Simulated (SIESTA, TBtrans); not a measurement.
**2 layers of LiF(001) between Fe(100) leads (relaxed at zero bias, lead layers held): electron transport**

Aim: how much does the transmission of 2 layers of LiF(001) between Fe(100) leads (relaxed at zero bias, lead layers held) hang on the level of theory, and what does each level cost? The current runs along the third cell vector; the first and last atoms are layers of the leads.

Main program and level: SIESTA 5.4.2 and TBtrans 5.4.2; PBE, numerical atomic orbitals (DZP), PseudoDojo norm-conserving files converted to PSML; other levels are named step by step, in the first sound run; inputs show where later runs differ.

## Step 1: The structure

The cell holds 20 atoms: 16 Fe, 2 F and 2 Li. Its edges and angles: a = 2.830 Å, b = 2.830 Å, c = 27.655 Å, α = 90.0°, β = 90.0°, γ = 90.0°. Regions: left electrode layer, 6 atoms (6 Fe); scattering region, 8 atoms (4 Fe, 2 F and 2 Li); right electrode layer, 6 atoms (6 Fe). The structure's axis is c.

## Step 2: Relaxing the channel

Contact distances set the coupling to the leads, so they are relaxed before any transport step; the lead layers are held so that they stay copies of the electrode cell.

RELAX.fdf reads:

```
SystemLabel RELAX
NumberOfAtoms 20
NumberOfSpecies 3
%block ChemicalSpeciesLabel
  1 26 Fe
  2 9 F
  3 3 Li
%endblock ChemicalSpeciesLabel
LatticeConstant 1.0 Ang
%block LatticeVectors
  2.830000 0.000000 0.000000
  0.000000 2.830000 0.000000
  0.000000 0.000000 27.655000
%endblock LatticeVectors
AtomicCoordinatesFormat Ang
%block AtomicCoordinatesAndAtomicSpecies
  0.000000 0.000000 0.707500 1
  1.415000 1.415000 2.122500 1
  0.000000 0.000000 3.537500 1
  1.415000 1.415000 4.952500 1
  0.000000 0.000000 6.367500 1
  1.415000 1.415000 7.782500 1
  0.000000 0.000000 9.197500 1
  1.415000 1.415000 10.612500 1
  1.415000 1.415000 12.812500 2
  0.000000 0.000000 12.812500 3
  0.000000 0.000000 14.842500 2
  1.415000 1.415000 14.842500 3
  0.000000 0.000000 17.042500 1
  1.415000 1.415000 18.457500 1
  0.000000 0.000000 19.872500 1
  1.415000 1.415000 21.287500 1
  0.000000 0.000000 22.702500 1
  1.415000 1.415000 24.117500 1
  0.000000 0.000000 25.532500 1
  1.415000 1.415000 26.947500 1
%endblock AtomicCoordinatesAndAtomicSpecies
%block DM.InitSpin
  1 2.50
  2 2.50
  3 2.50
  4 2.50
  5 2.50
  6 2.50
  7 2.50
  8 2.50
  13 2.50
  14 2.50
  15 2.50
  16 2.50
  17 2.50
  18 2.50
  19 2.50
  20 2.50
%endblock DM.InitSpin
XC.Functional GGA
XC.Authors PBE
PAO.BasisSize DZP
PAO.EnergyShift 0.01 Ry
PAO.SplitNorm 0.15
Mesh.Cutoff 200 Ry
ElectronicTemperature 1200 K
Spin polarized
MaxSCFIterations 100
SCF.MustConverge false
SCF.DM.Tolerance 0.001
SCF.H.Tolerance 0.01 eV
SCF.Mixer.Method Pulay
SCF.Mixer.Weight 0.1
SCF.Mixer.History 8
WriteMullikenPop 1
PAO.Polarization.NonPerturbative true
%block kgrid.MonkhorstPack
  4 0 0 0.0
  0 4 0 0.0
  0 0 1 0.0
%endblock kgrid.MonkhorstPack
Diag.ParallelOverK true
MD.TypeOfRun Broyden
MD.Steps 14
MD.MaxForceTol 0.1 eV/Ang
MD.MaxDispl 0.15 Ang
Geometry.Must.Converge false
WriteForces true
WriteMDXmol true
%block Geometry.Constraints
  atom [1 -- 6]
  atom [15 -- 20]
%endblock Geometry.Constraints
```

Run with:

```console
$ OMP_NUM_THREADS=1 mpirun -n 4 siesta RELAX.fdf > relax.out
```

Output:

```text
[set-up: chosen lines alone; mixer, timer, moment and ruler lines and repeats of a warning are left out throughout]
                           *  WELCOME TO SIESTA  *
reinit: Reading from file RELAX.fdf
reinit: System Label: RELAX
Semicore shell(s) with  8 electrons included in the valence for Fe
Semicore shell(s) with  2 electrons included in the valence for Li
%block PAO.Basis                 # Define Basis set
# WARNING: This information might be incomplete!
Fe                    5                    # Species label, number of l-shells
 n=3   0   1                         # n, l, Nzeta
   2.379
   1.000
 n=4   0   2                         # n, l, Nzeta
   6.575      4.796
   1.000      1.000
 n=3   1   1                         # n, l, Nzeta
   2.635
   1.000
 n=4   1   1                         # n, l, Nzeta
   6.575
   1.000
 n=3   2   2                         # n, l, Nzeta
   4.098      2.575
   1.000      1.000
F                     3                    # Species label, number of l-shells
 n=2   0   2                         # n, l, Nzeta
   3.215      2.050
   1.000      1.000
 n=2   1   2                         # n, l, Nzeta
   3.929      2.489
   1.000      1.000
 n=3   2   1                         # n, l, Nzeta
   3.929
   1.000
Li                    3                    # Species label, number of l-shells
 n=1   0   1                         # n, l, Nzeta
   2.447
   1.000
 n=2   0   2                         # n, l, Nzeta
   8.986      6.783
   1.000      1.000
 n=2   1   1                         # n, l, Nzeta
   8.986
   1.000
%endblock PAO.Basis
siesta: System type = bulk
initatomlists: Number of atoms, orbitals, and projectors:     20   342   330
redata: Spin configuration                          = collinear
redata: Mesh Cutoff                                 =   200.0000 Ry
redata: Max. number of SCF Iter                     =      100
Total number of electrons:   276.000000
siesta: k-grid: Number of k-points = 11
  [ 1 -- 6 ]
  [ 15 -- 20 ]
                        Begin Broyden opt. move =      0
Attempting to read DM from file... Failed...
InitMesh: MESH = 30 x 30 x 240 = 216000
InitMesh: Mesh cutoff (required, used) =   200.000   208.150 Ry
[...]
iscf     Eharris(eV)        E_KS(eV)     FreeEng(eV)     dDmax    Ef(eV) dHmax(eV)
   scf:    1   -55909.796215   -56184.259614   -56184.991122  0.519602 -2.293319 64.709477
   scf:    2     3957.559831   -36714.647743   -36715.194982  1.069234 -3.739092**********
   scf:    3   -47667.471973   -55517.658369   -55518.421383  1.030840 -3.201011248.605576
   scf:    4   -55890.812725   -56029.870203   -56030.559353  0.342240 -3.367803 94.892931
   scf:    5   -56286.102032   -56258.113392   -56258.768015  0.134285 -3.733422 24.906345
   scf:    6   -56192.911231   -56263.754874   -56264.401350  0.245893 -4.217741 35.414399
   scf:    7   -56289.647304   -56288.068072   -56288.746023  0.093400 -4.577792  5.800578
   scf:    8   -56289.066719   -56290.060078   -56290.721378  0.044166 -4.738437  6.977326
   scf:    9   -56283.868551   -56288.410747   -56289.067134  0.028232 -4.732672 12.292098
   scf:   10   -56279.955487   -56287.653439   -56288.284139  0.080688 -4.694485 13.610534
   scf:   11   -56291.594035   -56290.038393   -56290.681295  0.029363 -4.713601  7.586470
   scf:   12   -56291.268110   -56290.786777   -56291.427839  0.007154 -4.716568  3.953847
[... 103 or more further cycles, with the geometry moves between them ...]
   scf:   15   -56291.252250   -56291.252774   -56291.865497  0.000371 -4.778188  0.324020
   scf:   16   -56291.249126   -56291.251810   -56291.864730  0.001590 -4.777768  0.448776
   scf:   17   -56291.252514   -56291.253381   -56291.866577  0.001268 -4.776628  0.144933
   scf:   18   -56291.254180   -56291.254056   -56291.867031  0.000889 -4.776590  0.054360
   scf:   19   -56291.253610   -56291.254027   -56291.866920  0.000375 -4.776206  0.092849
   scf:   20   -56291.253833   -56291.254032   -56291.867093  0.000317 -4.776334  0.013486
   scf:   21   -56291.254094   -56291.254068   -56291.867098  0.000126 -4.776319  0.016768
   scf:   22   -56291.254051   -56291.254062   -56291.867100  0.000087 -4.776291  0.013190
   scf:   23   -56291.254075   -56291.254071   -56291.867101  0.000036 -4.776281  0.016960
   scf:   24   -56291.254031   -56291.254056   -56291.867101  0.000105 -4.776250  0.013599
   scf:   25   -56291.254064   -56291.254068   -56291.867098  0.000127 -4.776266  0.021825
   scf:   26   -56291.254089   -56291.254082   -56291.867106  0.000075 -4.776261  0.008840
SCF Convergence by DM+H criterion
max |DM_out - DM_in|         :     0.0000753885
max |H_out - H_in|      (eV) :     0.0088403738
SCF cycle converged after 26 iterations
[...]
siesta: E_KS(eV) =           -56291.2541
[...]
Max    0.051820    constrained
[...]
outcoor: Relaxed atomic coordinates (Ang):
[...]
siesta: Final energy (eV):
siesta:  Band Struct. =   -9845.240944
siesta:       Kinetic =   26286.551453
siesta:       Hartree =   36667.703345
siesta:         Edftu =       0.000000
siesta:       Eso     =       0.000000
siesta:    Ext. field =       0.000000
siesta:         Exch. =   -7703.595156
siesta:         Corr. =    -441.163713
siesta:     Bulk bias =       0.000000
siesta:   Exch.-corr. =   -8144.758869
siesta:  Ion-electron = -101227.134869
siesta:       Ion-ion =   -9873.615142
siesta:       Ekinion =       0.000000
siesta: D3 dispersion =       0.000000
siesta:         Total =  -56291.254082
siesta:         Fermi =      -4.776261
siesta: Atomic forces (eV/Ang):
siesta:      1    0.000000    0.000000   -0.030801
siesta:      2   -0.000000   -0.000000    0.035649
siesta:      3    0.000000    0.000000   -0.019713
siesta:      4   -0.000000   -0.000000    0.022354
siesta:      5    0.000000    0.000000   -0.221478
siesta:      6    0.000000   -0.000000   -0.203769
siesta:      7   -0.000000   -0.000000    0.028806
siesta:      8    0.000000   -0.000000   -0.031789
siesta:      9    0.000000    0.000000   -0.051552
siesta:     10    0.000000    0.000000   -0.051579
siesta:     11    0.000000    0.000000    0.051275
siesta:     12   -0.000000   -0.000000    0.051820
siesta:     13   -0.000000   -0.000000    0.031697
siesta:     14   -0.000000    0.000000   -0.028577
siesta:     15    0.000000   -0.000000    0.203727
siesta:     16    0.000000   -0.000000    0.221418
siesta:     17    0.000000    0.000000   -0.022427
siesta:     18   -0.000000   -0.000000    0.019656
siesta:     19   -0.000000   -0.000000   -0.035620
siesta:     20   -0.000000   -0.000000    0.030903
siesta: ----------------------------------------
siesta:    Tot   -0.000000   -0.000000    0.000001
[...]
WARNING: BASIS_ENTHALPY and BASIS_HARRIS_ENTHALPY files are deprecated. They will be removed in future releases.
[...]
Mulliken Atomic Populations:
Atom #   charge [q] valence [e]      Sz [e]  Species
     1    -0.000304   16.000304    2.200106  Fe
     2    -0.000019   16.000019    2.203828  Fe
     3    -0.001862   16.001862    2.189944  Fe
     4     0.001444   15.998556    2.194782  Fe
     5    -0.008991   16.008991    2.172456  Fe
     6     0.028050   15.971950    2.369951  Fe
     7    -0.188266   16.188266    2.290697  Fe
     8     0.329785   15.670215    2.990083  Fe
     9    -0.345258    7.345258    0.023601  F
    10     0.185457    2.814543   -0.038512  Li
    11    -0.345258    7.345258    0.023600  F
    12     0.185454    2.814546   -0.038513  Li
    13     0.329754   15.670246    2.990062  Fe
    14    -0.188260   16.188260    2.290712  Fe
    15     0.028067   15.971933    2.369969  Fe
    16    -0.008967   16.008967    2.172509  Fe
    17     0.001442   15.998558    2.194805  Fe
    18    -0.001892   16.001892    2.189964  Fe
    19    -0.000057   16.000057    2.203848  Fe
    20    -0.000320   16.000320    2.200131  Fe
-------------------------------------------
 Total     0.000000               37.194022
[...]
Job completed
Job completed
```

Run time: 4.6 min. Hardware: 4 MPI ranks of Arm Neoverse V1, shared host; peak memory 1 GiB.

Step by step:

```
step  energy less that of the first step (eV)
   1                                   0.0000
   2                                  -0.0391
   3                                  -0.0676
```

The atoms that moved most (Å):

```
atom     dx     dy      dz  length
 Fe8  0.000  0.000  -0.049   0.049
Fe13  0.000  0.000   0.049   0.049
 F11  0.000  0.000  -0.037   0.037
  F9  0.000  0.000   0.037   0.037
Li12  0.000  0.000   0.022   0.022
Li10  0.000  0.000  -0.022   0.022
 Fe7  0.000  0.000   0.017   0.017
Fe14  0.000  0.000  -0.017   0.017
```

The relaxed structure:

```xyz
20
Lattice="2.8300 0.0000 0.0000 0.0000 2.8300 0.0000 0.0000 0.0000 27.6550" Properties=species:S:1:pos:R:3 pbc="T T T"
Fe    0.0000    0.0000    0.7075
Fe    1.4150    1.4150    2.1225
Fe    0.0000    0.0000    3.5375
Fe    1.4150    1.4150    4.9525
Fe    0.0000    0.0000    6.3675
Fe    1.4150    1.4150    7.7825
Fe    0.0000    0.0000    9.2141
Fe    1.4150    1.4150   10.5635
F     1.4150    1.4150   12.8499
Li    0.0000    0.0000   12.7906
F     0.0000    0.0000   14.8051
Li    1.4150    1.4150   14.8644
Fe    0.0000    0.0000   17.0915
Fe    1.4150    1.4150   18.4409
Fe    0.0000    0.0000   19.8725
Fe    1.4150    1.4150   21.2875
Fe    0.0000    0.0000   22.7025
Fe    1.4150    1.4150   24.1175
Fe    0.0000    0.0000   25.5325
Fe    1.4150    1.4150   26.9475
```

Numbers from this step:

- free energy: -56291.8671 eV
- Fermi energy: -4.776 eV
- orbitals: 342
- largest force component on a free atom: 0.05182 eV/Å
- geometry steps: 4

Mulliken moment by atom:

```
atom  Mulliken moment (μB)
 Fe1                  2.20
 Fe2                  2.20
 Fe3                  2.19
 Fe4                  2.19
 Fe5                  2.17
 Fe6                  2.37
 Fe7                  2.29
 Fe8                  2.99
  F9                  0.02
Li10                 -0.04
 F11                  0.02
Li12                 -0.04
Fe13                  2.99
Fe14                  2.29
Fe15                  2.37
Fe16                  2.17
Fe17                  2.19
Fe18                  2.19
Fe19                  2.20
Fe20                  2.20
```

The path lists 3 of the run's 4 geometries; the energy of the last one is missing from the table. From the first geometry to the last the energy changes by -0.0725 eV.

## Step 3: The electrode

This step: PBE, numerical atomic orbitals (DZP), PseudoDojo norm-conserving files converted to PSML; periodic bulk run (SIESTA 5.4.2).

System of this step: principal layer of the lead. The cell holds 6 atoms: 6 Fe. Its edges and angles: a = 2.830 Å, b = 2.830 Å, c = 8.490 Å, α = 90.0°, β = 90.0°, γ = 90.0°. The structure's axis is c.

The half-infinite leads enter through self-energies, which come from the Hamiltonian of one bulk principal layer. This run also gives the lead's Fermi level, to which the junction is matched.

ELEC.fdf reads:

```
SystemLabel ELEC
NumberOfAtoms 6
NumberOfSpecies 3
%block ChemicalSpeciesLabel
  1 26 Fe
  2 9 F
  3 3 Li
%endblock ChemicalSpeciesLabel
LatticeConstant 1.0 Ang
%block LatticeVectors
  2.830000 0.000000 0.000000
  0.000000 2.830000 0.000000
  0.000000 0.000000 8.490000
%endblock LatticeVectors
AtomicCoordinatesFormat Ang
%block AtomicCoordinatesAndAtomicSpecies
  0.000000 0.000000 0.707500 1
  1.415000 1.415000 2.122500 1
  0.000000 0.000000 3.537500 1
  1.415000 1.415000 4.952500 1
  0.000000 0.000000 6.367500 1
  1.415000 1.415000 7.782500 1
%endblock AtomicCoordinatesAndAtomicSpecies
%block DM.InitSpin
  1 2.50
  2 2.50
  3 2.50
  4 2.50
  5 2.50
  6 2.50
%endblock DM.InitSpin
XC.Functional GGA
XC.Authors PBE
PAO.BasisSize DZP
PAO.EnergyShift 0.01 Ry
PAO.SplitNorm 0.15
Mesh.Cutoff 300 Ry
ElectronicTemperature 300 K
Spin polarized
MaxSCFIterations 200
SCF.MustConverge true
SCF.DM.Tolerance 0.0001
SCF.H.Tolerance 0.001 eV
SCF.Mixer.Method Pulay
SCF.Mixer.Weight 0.05
SCF.Mixer.History 10
WriteMullikenPop 1
PAO.Polarization.NonPerturbative true
%block kgrid.MonkhorstPack
  10 0 0 0.0
  0 10 0 0.0
  0 0 12 0.0
%endblock kgrid.MonkhorstPack
Diag.ParallelOverK true
TS.HS.Save true
TS.DE.Save true
```

Run with:

```console
$ OMP_NUM_THREADS=1 mpirun -n 4 siesta ELEC.fdf > periodic.lead.out
```

Output:

```text
[set-up: chosen lines alone; mixer, timer, moment and ruler lines and repeats of a warning are left out throughout]
                           *  WELCOME TO SIESTA  *
reinit: Reading from file ELEC.fdf
reinit: System Label: ELEC
Semicore shell(s) with  8 electrons included in the valence for Fe
Semicore shell(s) with  2 electrons included in the valence for Li
%block PAO.Basis                 # Define Basis set
# WARNING: This information might be incomplete!
Fe                    5                    # Species label, number of l-shells
 n=3   0   1                         # n, l, Nzeta
   2.379
   1.000
 n=4   0   2                         # n, l, Nzeta
   6.575      4.796
   1.000      1.000
 n=3   1   1                         # n, l, Nzeta
   2.635
   1.000
 n=4   1   1                         # n, l, Nzeta
   6.575
   1.000
 n=3   2   2                         # n, l, Nzeta
   4.098      2.575
   1.000      1.000
F                     3                    # Species label, number of l-shells
 n=2   0   2                         # n, l, Nzeta
   3.215      2.050
   1.000      1.000
 n=2   1   2                         # n, l, Nzeta
   3.929      2.489
   1.000      1.000
 n=3   2   1                         # n, l, Nzeta
   3.929
   1.000
Li                    3                    # Species label, number of l-shells
 n=1   0   1                         # n, l, Nzeta
   2.447
   1.000
 n=2   0   2                         # n, l, Nzeta
   8.986      6.783
   1.000      1.000
 n=2   1   1                         # n, l, Nzeta
   8.986
   1.000
%endblock PAO.Basis
siesta: System type = bulk
initatomlists: Number of atoms, orbitals, and projectors:      6   114   108
redata: Spin configuration                          = collinear
redata: Mesh Cutoff                                 =   300.0000 Ry
redata: Max. number of SCF Iter                     =      200
Total number of electrons:    96.000000
siesta: k-grid: Number of k-points = 660
Attempting to read DM from file... Failed...
InitMesh: MESH = 30 x 30 x 90 = 81000
InitMesh: Mesh cutoff (required, used) =   300.000   310.579 Ry
[...]
iscf     Eharris(eV)        E_KS(eV)     FreeEng(eV)     dDmax    Ef(eV) dHmax(eV)
   scf:    1   -20381.368298   -20440.048893   -20440.059982  0.475369 -2.209516 11.373366
   scf:    2   -20449.030951   -20444.652220   -20444.663832  0.043651 -2.574338  9.788418
   scf:    3   -20460.742463   -20457.815958   -20457.829180  0.236741 -4.831752  0.725207
   scf:    4   -20457.658562   -20457.832666   -20457.846517  0.024425 -4.557237  0.845384
   scf:    5   -20458.079377   -20457.949096   -20457.963092  0.040020 -4.646375  0.310153
   scf:    6   -20457.978146   -20457.968395   -20457.982692  0.007377 -4.706254  0.057477
   scf:    7   -20457.971244   -20457.969821   -20457.984120  0.006964 -4.715805  0.030368
   scf:    8   -20457.968798   -20457.969661   -20457.984009  0.001794 -4.732223  0.047892
   scf:    9   -20457.970149   -20457.970004   -20457.984333  0.000801 -4.723089  0.004261
   scf:   10   -20457.970005   -20457.970004   -20457.984333  0.000055 -4.722985  0.003938
   scf:   11   -20457.969986   -20457.969996   -20457.984327  0.000164 -4.723678  0.007898
   scf:   12   -20457.970039   -20457.970021   -20457.984336  0.000212 -4.721644  0.001586
   scf:   13   -20457.970009   -20457.970016   -20457.984332  0.000209 -4.723428  0.004459
   scf:   14   -20457.970027   -20457.970022   -20457.984336  0.000182 -4.722310  0.000345
   scf:   15   -20457.970022   -20457.970022   -20457.984336  0.000004 -4.722329  0.000366
SCF Convergence by DM+H criterion
max |DM_out - DM_in|         :     0.0000037470
max |H_out - H_in|      (eV) :     0.0003657904
SCF cycle converged after 15 iterations
[...]
siesta: E_KS(eV) =           -20457.9700
[...]
Max    0.000000    constrained
[...]
siesta: Final energy (eV):
siesta:  Band Struct. =   -3498.850355
siesta:       Kinetic =    9405.909845
siesta:       Hartree =    4999.232672
siesta:         Edftu =       0.000000
siesta:       Eso     =       0.000000
siesta:    Ext. field =       0.000000
siesta:         Exch. =   -2746.903527
siesta:         Corr. =    -157.600973
siesta:     Bulk bias =       0.000000
siesta:   Exch.-corr. =   -2904.504501
siesta:  Ion-electron =  -19987.066088
siesta:       Ion-ion =  -11971.541950
siesta:       Ekinion =       0.000000
siesta: D3 dispersion =       0.000000
siesta:         Total =  -20457.970022
siesta:         Fermi =      -4.722329
[...]
WARNING: BASIS_ENTHALPY and BASIS_HARRIS_ENTHALPY files are deprecated. They will be removed in future releases.
[...]
Mulliken Atomic Populations:
Atom #   charge [q] valence [e]      Sz [e]  Species
     1     0.000000   16.000000    2.231032  Fe
     2    -0.000000   16.000000    2.231032  Fe
     3     0.000000   16.000000    2.231032  Fe
     4    -0.000000   16.000000    2.231032  Fe
     5     0.000000   16.000000    2.231032  Fe
     6    -0.000000   16.000000    2.231032  Fe
-------------------------------------------
 Total     0.000000               13.386195
[...]
Job completed
Job completed
```

It took 71 s on 4 MPI ranks; peak memory 0.76 GiB.

Numbers from this step:

- free energy: -20457.9843 eV
- Fermi energy: -4.722 eV
- orbitals: 114
- largest coupling past the next principal layer: 0 eV

Mulliken moment by atom:

```
atom  Mulliken moment (μB)
 Fe1                  2.23
 Fe2                  2.23
 Fe3                  2.23
 Fe4                  2.23
 Fe5                  2.23
 Fe6                  2.23
```

SIESTA lists orbital radii in bohr. The longest on the lead's atoms, 6.58 bohr, is 3.48 Å, so two such orbitals overlap up to 6.96 Å; the nearest atoms of layers two apart are 10.11 Å apart. The projectors of the pseudopotentials let the Hamiltonian reach a little farther than the overlap.

The open system couples each principal layer to its neighbours alone. The stored Hamiltonian has no element past the next layer.

(Continued in part 2 of 4.)

[Logs are printed without paths, hosts, clocks, repeated set-up lines and the standing remarks that a program may print on its own settings, such as how far it seeks lower states.]

[Hosts, paths, dates, database ids (printed as entryN), source tags and the programs' standing remarks are cut or masked in the printed files.]

[The hand estimate by Mott's formula is printed only where it lies within 25 % of the full integral.]
